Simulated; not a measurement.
# PtC (model cell, started as CsCl type), mode at Γ of 273.8i cm⁻¹, pattern of space group no. 38: energy from the parent against largest atomic shift, fitted and tested on a withheld row

System: PtC (model cell, started as CsCl type), mode at Γ of 273.8i cm⁻¹, pattern of space group no. 38, 1 Pt and 1 C in the cell. Cell as run: a = 2.771, b = 2.771, c = 2.771 Å, angles 90.0, 90.0, 90.0°, 2 atoms. From the study “What PtC (model cell, started as CsCl type) distorts into”.

Method: DFT PBEsol, scalar-relativistic, plane waves, PAW. Settings shared by all rows: cutoff 420 eV, Methfessel-Paxton occupations, smearing width 0.15 eV. Each path keeps the symmetry of its pattern, so a lower phase may lie along a pattern not tried. Spin-orbit coupling is left out, which can matter for the heavy elements here. A phonon run warned that its eigensolver left some bands unconverged in a pass. The starting cell was built on a prototype and not taken from a measurement, so the phase need not exist.

Computed values, one withheld:

```csv
largest atomic shift (Å),energy from the parent (meV/atom)
0,0.0
0.04,?
0.08,-5.4
0.14,-15.1
0.22,-30.6
0.32,-43.1
0.45,-23.2
0.6,89.1
```

Q: Choose a law, fit it, and give the withheld energy from the parent (largest atomic shift = 0.04 Å).

**Law.** Measured from the parent, where it is zero, the energy is expanded in even powers of the amplitude, as for a mode whose two signs are alike. In symbols, E = c2 u² + c4 u⁴ + c6 u⁶, with energy from the parent in meV/atom.

**Fit.** Least squares on 6 rows gives c2 = -817.232, c4 = 4141.83 and c6 = -3290.13.

```csv
largest atomic shift (Å),computed,fit,computed − fit
0.08,-5.4,-5.06,-0.34
0.14,-15.1,-14.45,-0.65
0.22,-30.6,-30.22,-0.38
0.32,-43.1,-43.79,0.69
0.45,-23.2,-22.97,-0.23
0.6,89.1,89.07,0.03
```

The quadratic term is negative, so the parent is unstable along this mode; the fit's minimum lies at u = 0.338 Å, 44.2 meV/atom down.

**Prediction.** At largest atomic shift = 0.04 Å the law predicts -1.30 meV/atom. The computed value is -1.4 meV/atom, 0.10 below the prediction. The row lies between zero, where the law vanishes, and the first fitted row, so this is an interpolation. The miss is smaller than the rms residual of the fit, 0.45.

Measured cost of this study's runs, whether or not they are used above (PBEsol, PtC, cutoff 420 eV), all on 4 threads of Arm Neoverse V2, shared host:

| run | atoms | k-mesh | q-mesh | runs | wall time |
| --- | --- | --- | --- | --- | --- |
| SCF | 2 | 8×8×8 | – | 1 | 0.35 s |
| cell relaxation | 2 | 8×8×8 | – | 1 | 2 s |
| cell relaxation | 2 | 14×14×14 | – | 2 | 2.3 to 2.5 s each |
| cell relaxation | 2 | 16×16×16 | – | 3 | 2.6 to 88 s each |
| DFPT phonons | 2 | 16×16×16 | – | 1 | 7.6 s |
| DFPT phonons | 2 | 16×16×16 | 4×4×4 | 1 | 3.9 min |
| SCF | 4 | 14×10×10 | – | 9 | 1.8 to 4.4 s each |
| cell relaxation | 4 | 14×10×10 | – | 1 | 28 s |
| cell relaxation | 2 | 12×12×14 | – | 2 | 4.4 to 4.6 s each |
| DFPT phonons | 2 | 12×12×14 | – | 2 | 12 s each |
| SCF | 2 | 16×16×16 | – | 25 | 0.68 to 3.8 s each |
| DFPT phonons | 2 | 14×14×14 | – | 1 | 6.6 s |

[Logs are printed without paths, hosts, clocks, repeated set-up lines and the standing remarks that a program may print on its own settings, such as how far it seeks lower states.]

[Hosts, paths, dates, database ids (printed as entryN), source tags and the programs' standing remarks are cut or masked in the printed files.]
